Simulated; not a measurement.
# Li on Ni(111): change of the work function, part 2 of 4

Wanted: Δφ(θ) for Li/Ni(111), starting from the fcc site.

Plane-wave DFT, PBE, built-in PAW.

So far, work function, upper face (eV): step 2 (the clean slab) 5.07.

## 3. Adsorbate added, k-mesh 4×4×1, coverage 0.111 ML

System of this step: Li/Ni(111). The cell holds 37 atoms: 36 Ni and 1 Li. Its edges and angles: a = 7.467 Å, b = 7.467 Å, c = 26.224 Å, α = 90.0°, β = 90.0°, γ = 60.0°. Vacuum lies along c.

The clean slab as it ended is repeated in the plane and the adsorbate is set on one face; the cell's size fixes the coverage, and the k-mesh shrinks with it to keep the sampling density about even. Adsorbate and upper layers relax, since the dipole depends on the height.

input.yaml reads:

```yaml
crystal:
  lattice:
    - [7.4670476093, 0.0, 0.0]
    - [3.7335238046, 6.4666529209, 0.0]
    - [0.0, 0.0, 26.2244640224]
  atoms:
    - { symbol: Ni, position: [0.0, 0.0, 0.3431909988], spin: 0.7 }
    - { symbol: Ni, position: [0.1111111111, 0.1111111111, 0.4206863079], spin: 0.72 }
    - { symbol: Ni, position: [0.2222222222, 0.2222222222, 0.4979238951], spin: 0.72 }
    - { symbol: Ni, position: [0.0, 0.0, 0.5743860473], spin: 0.7 }
    - { symbol: Ni, position: [0.0, 0.3333333333, 0.3431909988], spin: 0.7 }
    - { symbol: Ni, position: [0.1111111111, 0.4444444444, 0.4206863079], spin: 0.72 }
    - { symbol: Ni, position: [0.2222222222, 0.5555555556, 0.4979238951], spin: 0.72 }
    - { symbol: Ni, position: [0.0, 0.3333333333, 0.5743860473], spin: 0.7 }
    - { symbol: Ni, position: [0.0, 0.6666666667, 0.3431909988], spin: 0.7 }
    - { symbol: Ni, position: [0.1111111111, 0.7777777778, 0.4206863079], spin: 0.72 }
    - { symbol: Ni, position: [0.2222222222, 0.8888888889, 0.4979238951], spin: 0.72 }
    - { symbol: Ni, position: [0.0, 0.6666666667, 0.5743860473], spin: 0.7 }
    - { symbol: Ni, position: [0.3333333333, 0.0, 0.3431909988], spin: 0.7 }
    - { symbol: Ni, position: [0.4444444444, 0.1111111111, 0.4206863079], spin: 0.72 }
    - { symbol: Ni, position: [0.5555555556, 0.2222222222, 0.4979238951], spin: 0.72 }
    - { symbol: Ni, position: [0.3333333333, 0.0, 0.5743860473], spin: 0.7 }
    - { symbol: Ni, position: [0.3333333333, 0.3333333333, 0.3431909988], spin: 0.7 }
    - { symbol: Ni, position: [0.4444444444, 0.4444444444, 0.4206863079], spin: 0.72 }
    - { symbol: Ni, position: [0.5555555556, 0.5555555556, 0.4979238951], spin: 0.72 }
    - { symbol: Ni, position: [0.3333333333, 0.3333333333, 0.5743860473], spin: 0.7 }
    - { symbol: Ni, position: [0.3333333333, 0.6666666667, 0.3431909988], spin: 0.7 }
    - { symbol: Ni, position: [0.4444444444, 0.7777777778, 0.4206863079], spin: 0.72 }
    - { symbol: Ni, position: [0.5555555556, 0.8888888889, 0.4979238951], spin: 0.72 }
    - { symbol: Ni, position: [0.3333333333, 0.6666666667, 0.5743860473], spin: 0.7 }
    - { symbol: Ni, position: [0.6666666667, 0.0, 0.3431909988], spin: 0.7 }
    - { symbol: Ni, position: [0.7777777778, 0.1111111111, 0.4206863079], spin: 0.72 }
    - { symbol: Ni, position: [0.8888888889, 0.2222222222, 0.4979238951], spin: 0.72 }
    - { symbol: Ni, position: [0.6666666667, 0.0, 0.5743860473], spin: 0.7 }
    - { symbol: Ni, position: [0.6666666667, 0.3333333333, 0.3431909988], spin: 0.7 }
    - { symbol: Ni, position: [0.7777777778, 0.4444444444, 0.4206863079], spin: 0.72 }
    - { symbol: Ni, position: [0.8888888889, 0.5555555556, 0.4979238951], spin: 0.72 }
    - { symbol: Ni, position: [0.6666666667, 0.3333333333, 0.5743860473], spin: 0.7 }
    - { symbol: Ni, position: [0.6666666667, 0.6666666667, 0.3431909988], spin: 0.7 }
    - { symbol: Ni, position: [0.7777777778, 0.7777777778, 0.4206863079], spin: 0.72 }
    - { symbol: Ni, position: [0.8888888889, 0.8888888889, 0.4979238951], spin: 0.72 }
    - { symbol: Ni, position: [0.6666666667, 0.6666666667, 0.5743860473], spin: 0.7 }
    - { symbol: Li, position: [0.1111111111, 0.1111111111, 0.6568090012] }
magnetization:
  spin_polarized: true
kpoints:
  mp_grid: { grid: [4, 4, 1] }
hamiltonian:
  xc: pbe
scf:
  occupations: { method: fermi_dirac, width: 0.1 }
  convergence: { dr2_threshold: 1.0e-08 }
efield:
  axis: 3
  dipole_correction: true
  ramp_position: 0.97
  ramp_width: 0.06
relax:
  f_tol: 0.02
  max_steps: 60
  constraints:
    - { sites: [0, 1, 4, 5, 8, 9, 12, 13, 16, 17, 20, 21, 24, 25, 28, 29, 32, 33] }
output:
  write_potential: true
  write_density: true
  volumetric_format: npy
```

Launch:

```
$ dft run input.yaml --threads 4 --pin off --max-ram 16384MiB --backend cpu --events-out ev --progress --plain --runs-dir out
```

Numbers of over 12 decimals in the logs are rounded to 6 here.

The log of the run:

```text
[...]
Crystal: 37 atoms, lattice volume = 1266.296 Å³
Basis set: ecut = 420 eV, 24783 PW (Γ), exchange–correlation on 100×100×360 points (8 copies of the dense FFT grid, shifted against one another)
Bands: 406, of which v1, the nominal top of the filled ones, is band 326 counted from 1 (325 counted from 0)
Symmetry: 6 space group operations
k-points: 4 of 16 (time reversal used)
[...]
Starting moments: Σ|m| = 25.56 μB on 36 of 37 sites
[...]
SCF iter   1: F=—  HF=-210391.896054 eV  |F-HF|=—  |Δ(HF+E_count)|=         —  Δρ=2.79e-2 (↑1.04e-2 ↓2.79e-2)  dr2=2.66e1  dr2_m=2.36e0  M=26.992 μB ∫|m|=28.480 μB  β_m=1.00  ethr=3.10e-3  p=-0.000 e·Å  D=-1.97e-7 V/Å  ΔV_dip=0.00 eV  dr2_dipole=5.40e-2  V_vac-E_F(+/−)=7.26/7.26 eV  ⟨swp⟩=8.4  Hψ=15440  notcnv=0  defer=317
[...]
SCF iter  20: F=-210424.896860 eV  HF=-210424.896860 eV  |F-HF|=8.15e-10  |Δ(HF+E_count)|=   3.78e-9  Δρ=3.65e-7 (↑8.78e-8 ↓3.65e-7)  dr2=4.40e-9  dr2_m=2.66e-10  M=23.381 μB ∫|m|=27.069 μB  ethr=1.00e-12  p=0.555 e·Å  D=7.93e-2 V/Å  ΔV_dip=-2.08 eV  dr2_dipole=3.54e-10  V_vac-E_F(+/−)=3.00/5.08 eV  ⟨swp⟩=6.1  Hψ=17632  notcnv=0
SCF 1 converged in 20 iterations: F = -210424.896860 eV  dr2 = 4.40e-9
[...]
relax step   1: F+E_penalty+E_count = -210424.89685977 eV  Δ(F+E_penalty+E_count) = +0.000e0 eV  max|allowed force component| = 3.132e-1 eV/Å  Δτ_max = 0.0000 Å  (20 SCF iters, accepted)
[...]
SCF iter  16: F=-210424.916643 eV  HF=-210424.916643 eV  |F-HF|=2.50e-9  |Δ(HF+E_count)|=   1.34e-9  Δρ=1.63e-7 (↑3.79e-8 ↓1.63e-7)  dr2=8.85e-10  dr2_m=5.18e-11  M=23.358 μB ∫|m|=27.042 μB  ethr=1.00e-12  p=0.504 e·Å  D=7.20e-2 V/Å  ΔV_dip=-1.89 eV  dr2_dipole=1.09e-10  V_vac-E_F(+/−)=3.19/5.08 eV  ⟨swp⟩=5.6  Hψ=15756  notcnv=0
SCF 2 converged in 16 iterations: F = -210424.916643 eV  dr2 = 8.85e-10
[...]
relax step   2: F+E_penalty+E_count = -210424.91664315 eV  Δ(F+E_penalty+E_count) = -1.978e-2 eV  max|allowed force component| = 6.690e-2 eV/Å  Δτ_max = 0.1116 Å  (16 SCF iters, accepted)
SCF iter   1: F=—  HF=-210424.920284 eV  |F-HF|=—  |Δ(HF+E_count)|=         —  Δρ=3.17e-4 (↑2.14e-4 ↓3.17e-4)  dr2=1.98e-3  dr2_m=2.82e-4  M=23.354 μB ∫|m|=27.038 μB  β_m=1.00  ethr=1.68e-6  p=0.504 e·Å  D=7.20e-2 V/Å  ΔV_dip=-1.89 eV  dr2_dipole=1.15e-4  V_vac-E_F(+/−)=3.19/5.08 eV  ⟨swp⟩=4.5  Hψ=7137  notcnv=0  defer=373
[...]
SCF iter  12: F=-210424.919769 eV  HF=-210424.919769 eV  |F-HF|=1.05e-9  |Δ(HF+E_count)|=   1.95e-9  Δρ=3.71e-7 (↑1.33e-7 ↓3.71e-7)  dr2=2.17e-9  dr2_m=3.93e-10  M=23.359 μB ∫|m|=27.044 μB  ethr=1.00e-12  p=0.504 e·Å  D=7.20e-2 V/Å  ΔV_dip=-1.89 eV  dr2_dipole=1.42e-11  V_vac-E_F(+/−)=3.19/5.08 eV  ⟨swp⟩=6.1  Hψ=19875  notcnv=0
SCF 3 converged in 12 iterations: F = -210424.919769 eV  dr2 = 2.17e-9
relax step   3: F+E_penalty+E_count = -210424.91976901 eV  Δ(F+E_penalty+E_count) = -3.126e-3 eV  max|allowed force component| = 2.919e-2 eV/Å  Δτ_max = 0.0094 Å  (12 SCF iters, accepted)
SCF iter   1: F=—  HF=-210424.921252 eV  |F-HF|=—  |Δ(HF+E_count)|=         —  Δρ=2.72e-4 (↑1.89e-4 ↓2.72e-4)  dr2=1.19e-3  dr2_m=2.21e-4  M=23.359 μB ∫|m|=27.043 μB  β_m=1.00  ethr=2.57e-6  p=0.504 e·Å  D=7.20e-2 V/Å  ΔV_dip=-1.89 eV  dr2_dipole=3.69e-6  V_vac-E_F(+/−)=3.19/5.08 eV  ⟨swp⟩=3.4  Hψ=6222  notcnv=0  defer=373
[...]
SCF iter  13: F=-210424.920762 eV  HF=-210424.920762 eV  |F-HF|=5.88e-9  |Δ(HF+E_count)|=  2.62e-10  Δρ=4.92e-7 (↑8.93e-8 ↓4.92e-7)  dr2=4.48e-9  dr2_m=4.88e-10  M=23.361 μB ∫|m|=27.045 μB  ethr=1.00e-12  p=0.504 e·Å  D=7.20e-2 V/Å  ΔV_dip=-1.89 eV  dr2_dipole=6.14e-12  V_vac-E_F(+/−)=3.19/5.08 eV  ⟨swp⟩=6.0  Hψ=16930  notcnv=0
SCF 4 converged in 13 iterations: F = -210424.920762 eV  dr2 = 4.48e-9
[...]
relax step   4: F+E_penalty+E_count = -210424.92076224 eV  Δ(F+E_penalty+E_count) = -9.932e-4 eV  max|allowed force component| = 1.670e-3 eV/Å  Δτ_max = 0.0070 Å  (13 SCF iters, accepted)
NSCF: frozen V_eff on 4 k-points
[...]
SCF converged after 13 iterations
Magnetization: 23.3608 μB (337.1804 up, 313.8196 down)
Absolute magnetization: 27.0734 μB (∫|ρ↑−ρ↓|, with the PAW one-centre terms)
[...]
Per-site moments (μB) at R_I (Å): [(0.701599, 1.026719), (0.713900, 1.023208), (0.705707, 1.015661), (0.592711, 1.012914), (0.701599, 1.026719), (0.713936, 1.022083), (0.708175, 1.018681), (0.592711, 1.012914), (0.702476, 1.026719), (0.713936, 1.022083), (0.705707, 1.015661), (0.682762, 1.018681), (0.701599, 1.026719), (0.713936, 1.022083), (0.708175, 1.018681), (0.592711, 1.012914), (0.697755, 1.026719), (0.714246,  [...]
Free energy (F): -210424.920762 eV
[...]
Internal energy: -210422.804921 eV  (E = F + TS)
E sigma→0 (E₀):  -210423.862842 eV
Entropy (-TS):   -2.115841 eV (-57.185 meV/atom)
Fermi energy:    2.876827 eV
Dipole field:    D = 0.071971 V/Å  (p = 0.503653 e·Å, saw-weighted, corrected)
Work function:   Φ+ = 3.1903 eV   Φ− = 5.0777 eV
[...]
--- Forces (eV/Å), atoms counted from 1 ---
  atom   1  Ni     0.00050471     0.00029140     0.14836760
  atom   2  Ni    -0.00000000     0.00000000    -0.14431450
  atom   3  Ni     0.00106385     0.00061421    -0.00027313
  atom   4  Ni     0.00061677     0.00035609    -0.00071637
  atom   5  Ni     0.00000000    -0.00058279     0.14836760
  atom   6  Ni     0.01416165     0.02183866    -0.14794431
  atom   7  Ni     0.00067614    -0.00039037     0.00167026
  atom   8  Ni     0.00000000    -0.00071218    -0.00071637
  atom   9  Ni    -0.00231003     0.00133370     0.15098501
  atom  10  Ni    -0.01183201    -0.02318368    -0.14794431
  atom  11  Ni     0.00000000    -0.00122843    -0.00027313
  atom  12  Ni     0.00014693    -0.00008483     0.00036448
  atom  13  Ni    -0.00050471     0.00029140     0.14836760
  atom  14  Ni     0.02599366     0.00134502    -0.14794431
  atom  15  Ni    -0.00000000     0.00078074     0.00167026
  atom  16  Ni    -0.00061677     0.00035609    -0.00071637
  atom  17  Ni     0.00026371     0.00015225     0.14819088
  atom  18  Ni    -0.00000000     0.00000000    -0.09751928
  atom  19  Ni    -0.00067614    -0.00039037     0.00167026
  atom  20  Ni    -0.00058202    -0.00033603    -0.00028204
  atom  21  Ni     0.00000000    -0.00030450     0.14819088
  atom  22  Ni     0.01183201    -0.02318368    -0.14794431
  atom  23  Ni     0.00071310    -0.00041171    -0.00082493
  atom  24  Ni    -0.00000000     0.00067206    -0.00028204
  atom  25  Ni     0.00000000    -0.00266739     0.15098501
  atom  26  Ni    -0.02599366     0.00134502    -0.14794431
  atom  27  Ni    -0.00106385     0.00061421    -0.00027313
  atom  28  Ni    -0.00000000     0.00016966     0.00036448
  atom  29  Ni    -0.00026371     0.00015225     0.14819088
  atom  30  Ni    -0.01416165     0.02183866    -0.14794431
  atom  31  Ni    -0.00000000     0.00082342    -0.00082493
  atom  32  Ni     0.00058202    -0.00033603    -0.00028204
  atom  33  Ni     0.00231003     0.00133370     0.15098501
  atom  34  Ni    -0.00000000     0.00000000    -0.21279347
  atom  35  Ni    -0.00071310    -0.00041171    -0.00082493
  atom  36  Ni    -0.00014693    -0.00008483     0.00036448
  atom  37  Li    -0.00000000    -0.00000000    -0.00016124
  max |Σ_I F_I| component: 9.09e-6 eV/Å
--- Band table (eV; the first three rows and the last of 8) ---
  k-point 0 ↑: bands = [... 322 lower, 2.1061, 2.1064, 2.1064, 2.1072, 2.1072, 2.1230, 2.1299, 2.1299, ... 76 higher]
  k-point 1 ↑: bands = [... 322 lower, 2.1937, 2.2068, 2.2079, 2.2456, 2.2456, 2.2571, 2.2624, 2.2698, ... 76 higher]
  k-point 2 ↑: bands = [... 322 lower, 2.2539, 2.2544, 2.2559, 2.2619, 2.2672, 2.2766, 2.3185, 2.3359, ... 76 higher]
  k-point 3 ↓: bands = [... 322 lower, 3.0184, 3.0789, 3.0989, 3.1015, 3.1184, 3.1196, 3.1515, 3.1982, ... 76 higher]
--- Relaxed structure (4 steps of the walk, 4 accepted, 0 SCFs on fresh bases) ---
  F+E_penalty+E_count = -210424.92076224 eV   max|allowed force component| = 1.670e-3 eV/Å
  atoms:
    - { symbol: Ni, position: [1.1111113280699718e-11, 1.111111328069972e-11, 0.3431909988] }
    - { symbol: Ni, position: [0.111111, 0.111111, 0.4206863079] }
    - { symbol: Ni, position: [0.222465, 0.222465, 0.497699] }
    - { symbol: Ni, position: [-0.000502804, -0.000502804, 0.573806] }
    - { symbol: Ni, position: [1.1111084274872951e-11, 0.333333, 0.3431909988] }
    - { symbol: Ni, position: [0.111111, 0.444444, 0.4206863079] }
    - { symbol: Ni, position: [0.222435, 0.555449, 0.498368] }
    - { symbol: Ni, position: [-0.000502804, 0.334339, 0.573806] }
    - { symbol: Ni, position: [-2.2222224060897133e-11, 0.666667, 0.3431909988] }
    - { symbol: Ni, position: [0.111111, 0.777778, 0.4206863079] }
    - { symbol: Ni, position: [0.222465, 0.888404, 0.497699] }
    - { symbol: Ni, position: [-0.000173211, 0.666753, 0.574883] }
    - { symbol: Ni, position: [0.333333, 1.111111328069972e-11, 0.3431909988] }
    - { symbol: Ni, position: [0.444444, 0.111111, 0.4206863079] }
    - { symbol: Ni, position: [0.555449, 0.222435, 0.498368] }
    - { symbol: Ni, position: [0.334339, -0.000502804, 0.573806] }
    - { symbol: Ni, position: [0.333333, 0.333333, 0.3431909988] }
    - { symbol: Ni, position: [0.444444, 0.444444, 0.4206863079] }
    - { symbol: Ni, position: [0.555449, 0.555449, 0.498368] }
    - { symbol: Ni, position: [0.332681, 0.332681, 0.575274] }
    - { symbol: Ni, position: [0.333333, 0.666667, 0.3431909988] }
    - { symbol: Ni, position: [0.444444, 0.777778, 0.4206863079] }
    - { symbol: Ni, position: [0.556369, 0.888482, 0.497845] }
    - { symbol: Ni, position: [0.332681, 0.667972, 0.575274] }
    - { symbol: Ni, position: [0.666667, -2.22222043069289e-11, 0.3431909988] }
    - { symbol: Ni, position: [0.777778, 0.111111, 0.4206863079] }
    - { symbol: Ni, position: [0.888404, 0.222465, 0.497699] }
    - { symbol: Ni, position: [0.666753, -0.000173211, 0.574883] }
    - { symbol: Ni, position: [0.666667, 0.333333, 0.3431909988] }
    - { symbol: Ni, position: [0.777778, 0.444444, 0.4206863079] }
    - { symbol: Ni, position: [0.888482, 0.556369, 0.497845] }
    - { symbol: Ni, position: [0.667972, 0.332681, 0.575274] }
    - { symbol: Ni, position: [0.666667, 0.666667, 0.3431909988] }
    - { symbol: Ni, position: [0.777778, 0.777778, 0.4206863079] }
    - { symbol: Ni, position: [0.888482, 0.888482, 0.497845] }
    - { symbol: Ni, position: [0.666753, 0.666753, 0.574883] }
    - { symbol: Li, position: [0.111111, 0.111111, 0.652492] }
```

It took 25 min on 4 threads of Arm Neoverse V1, shared host; peak memory 9.9 GiB; 1.6 h of CPU time.

Step by step:

| step | energy less that of the first step (eV) | largest force component (eV/Å) |
| --- | --- | --- |
| 1 | 0.0000 | 0.3132 |
| 2 | -0.0198 | 0.0669 |
| 3 | -0.0229 | 0.0292 |
| 4 | -0.0239 | 0.0017 |

The run keeps the 6 symmetry operations that it works with, so distortions that break them were not tested.

The atoms that moved most (Å):

```csv
atom,dx,dy,dz,length
Li37,0.000,0.000,-0.113,0.113
Ni20,-0.007,-0.004,0.023,0.025
Ni32,0.007,-0.004,0.023,0.025
Ni24,0.000,0.008,0.023,0.025
Ni16,0.006,-0.003,-0.015,0.017
Ni8,0.000,0.007,-0.015,0.017
Ni4,-0.006,-0.003,-0.015,0.017
Ni12,-0.001,0.001,0.013,0.013
```

Final coordinates:

```
Ni Li
1.0
     7.46705    0.00000    0.00000
     3.73352    6.46665    0.00000
     0.00000    0.00000   26.22446
Ni Li
36 1
Cartesian
  0.0000 0.0000 9.0000
  1.2445 0.7185 11.0323
  2.4917 1.4386 13.0519
  -0.0056 -0.0033 15.0478
  1.2445 2.1556 9.0000
  2.4890 2.8741 11.0323
  3.7347 3.5919 13.0694
  1.2445 2.1621 15.0478
  2.4890 4.3111 9.0000
  3.7335 5.0296 11.0323
  4.9780 5.7450 13.0519
  2.4880 4.3117 15.0760
  2.4890 0.0000 9.0000
  3.7335 0.7185 11.0323
  4.9780 1.4384 13.0694
  2.4946 -0.0033 15.0478
  3.7335 2.1556 9.0000
  4.9780 2.8741 11.0323
  6.2213 3.5919 13.0694
  3.7262 2.1513 15.0862
  4.9780 4.3111 9.0000
  6.2225 5.0296 11.0323
  7.4716 5.7455 13.0557
  4.9780 4.3195 15.0862
  4.9780 0.0000 9.0000
  6.2225 0.7185 11.0323
  7.4643 1.4386 13.0519
  4.9780 -0.0011 15.0760
  6.2225 2.1556 9.0000
  7.4670 2.8741 11.0323
  8.7116 3.5978 13.0557
  6.2299 2.1513 15.0862
  7.4670 4.3111 9.0000
  8.7116 5.0296 11.0323
  9.9515 5.7455 13.0557
  7.4680 4.3117 15.0760
  1.2445 0.7185 17.1113
```

Numbers from this step:

```yaml
energy_at_zero_smearing: -210423.8628 eV
total_moment: 23.36 μB
work_function_upper_face: 3.190 eV
work_function_lower_face: 5.078 eV
dipole_along_the_normal: 0.5037 e·Å
step_between_the_vacuum_levels: -1.887 eV
```

Running mean over 2.032 Å of the planar mean; the ramp of the sawtooth is left out. Table of electron's electrostatic potential energy less the Fermi level by z:

```
z (Å)  electron's electrostatic potential energy less the Fermi level (eV)
  3.5                                                                 5.08
  4.0                                                                 5.08
  4.5                                                                 5.08
  5.0                                                                 5.07
  5.5                                                                 5.06
  6.0                                                                 5.03
  6.5                                                                 4.89
  7.0                                                                 4.40
  7.5                                                                 2.24
  8.0                                                                -3.19
  8.5                                                                -8.36
  9.0                                                                -10.0
  9.5                                                                -10.3
 10.0                                                                -10.3
 10.5                                                                -10.3
 11.0                                                                -10.4
 11.5                                                                -10.4
 12.0                                                                -10.5
 12.5                                                                -10.4
 13.0                                                                -10.4
 13.5                                                                -10.5
 14.0                                                                -10.6
 14.5                                                                -10.4
 15.0                                                                -10.1
 15.5                                                                -8.88
 16.0                                                                -4.49
 16.5                                                                0.676
 17.0                                                                 2.75
 17.5                                                                 2.96
 18.0                                                                 2.99
 18.5                                                                 3.11
 19.0                                                                 3.17
 19.5                                                                 3.18
 20.0                                                                 3.19
 20.5                                                                 3.19
 21.0                                                                 3.19
 21.5                                                                 3.19
 22.0                                                                 3.19
 22.5                                                                 3.19
 23.0                                                                 3.19
```

Site moment by element, in μB:

| element | atoms | mean | spread (r.m.s.) | least | largest |
| --- | --- | --- | --- | --- | --- |
| Ni | 36 | 0.693 | 0.032 | 0.593 | 0.720 |
| Li | 1 | -0.013 | 0.000 | -0.013 | -0.013 |

The atoms farthest from the mean of their element:

| atom | x, y, z (Å) | site moment (μB) |
| --- | --- | --- |
| Ni16 | 2.49, 0.00, 15.05 | 0.593 |
| Ni8 | 1.24, 2.16, 15.05 | 0.593 |
| Ni4 | -0.01, 0.00, 15.05 | 0.593 |
| Ni34 | 8.71, 5.03, 11.03 | 0.720 |
| Ni18 | 4.98, 2.87, 11.03 | 0.714 |
| Ni10 | 3.73, 5.03, 11.03 | 0.714 |
| Ni14 | 3.73, 0.72, 11.03 | 0.714 |
| Ni6 | 2.49, 2.87, 11.03 | 0.714 |

The relaxation took 4 steps and lowered the energy by 0.024 eV; the largest force on the free atoms ends at 0.0017 eV/Å.

The covered face has 3.19 eV, -1.88 eV against the clean one; the bare back face has moved by -0.00 eV, a measure of how thin the slab is.

(Part 2 of 4 ends here.)

[Logs are printed without paths, hosts, clocks, repeated set-up lines and the standing remarks that a program may print on its own settings, such as how far it seeks lower states.]

[Hosts, paths, dates, database ids (printed as entryN), source tags and the programs' standing remarks are cut or masked in the printed files.]

[Maps of the electrostatic potential energy from the program leave out the sawtooth potential of an applied field or a dipole correction, so their vacuum need not be flat; planar profiles and work functions include it.]
